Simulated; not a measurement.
Records of electronic-structure calculations.

Te2Pt (1T monolayer): band gap by G0W0 on HSE06. The cell holds 3 atoms: 1 Pt and 2 Te. Its edges and angles: a = 4.027 Å, b = 4.027 Å, c = 28.700 Å, α = 90.0°, β = 90.0°, γ = 120.0°. Vacuum lies along c. The calculation used G0W0 on HSE06, plane waves, PAW; PAW set soft_1 (and 1 further level or step), with cutoff 420 eV, 6×6×1 k-mesh, PAW set soft 1, empty bands 363, screening cutoff 54 eV, screening contour deformation, QP bands (v2, c2) in one of its runs. The HSE06 gap is 1.20 eV, indirect, the G0W0 gap on the mesh is 1.86 eV, from k = Γ to k = (0.000, 0.167, 0.000) and the GW settings are 6×6×1 mesh, 363 empty bands, screening to 54 eV, PAW set soft_1 files. The known limits are not at the basis limit; coarse mesh for a sheet; no spin polarisation; d states lean on the start; no spin-orbit coupling. It took 2 runs, 9.3 min in all on 4 threads of Arm Neoverse V1, shared host (the runs of this entry). The starting gap on the GW mesh lies 0.20 eV above that of the first step, which used other files or more points, so the gap over the zone is lower by roughly that much. The correction moves the gap on the mesh from 1.40 eV to 1.86 eV (+0.46 eV): the valence edge shifts by +0.09 eV and the conduction edge by +0.55 eV on the run's own scale; in a sheet such absolute shifts are far from their band limit. In doubt: masses and optical values from hybrid runs of this build are listed as unsure (in some of the runs), which bears on the screening that GW takes from such a start. Values taken over the cell's volume include its vacuum. The structure was relaxed with PBE. Limits: coarse mesh for a sheet; no spin polarisation; d states lean on the start; no spin-orbit coupling. Bands and cutoff are finite, so the gap is not at the basis limit. The miss can reach some tenths of an eV and take either sign; the mesh is an error of its own. The mesh in the plane is coarse for a sheet; gap and any exciton binding can still move on denser ones. The runs have no spin polarisation. For a closed low-spin shell that is the natural state; where a d or f shell is open it is a constraint, and the gap is then not the crystal's own.

```
Pt Te
1.0
     4.02671    0.00000    0.00000
    -2.01336    3.48724    0.00000
     0.00000    0.00000   28.70000
Pt Te
1 2
Direct
  0.00000 0.00000 0.50000
  0.33333 0.66667 0.54832
  0.66667 0.33333 0.45168
```

[Paths, hosts, dates, memory and timing lines, banners, echoed tables and standing remarks are left out of the program output.]

[Logs are printed without paths, hosts, clocks, repeated set-up lines and the standing remarks that a program may print on its own settings, such as how far it seeks lower states.]

[Runs of the session that timed out or met a known fault of the program may be left out.]

[Cells called generated may have been cut or substituted from an entry of the Crystallography Open Database or the Materials Project.]

[Hosts, paths, dates, database ids (printed as entryN), source tags and the programs' standing remarks are cut or masked in the printed files.]
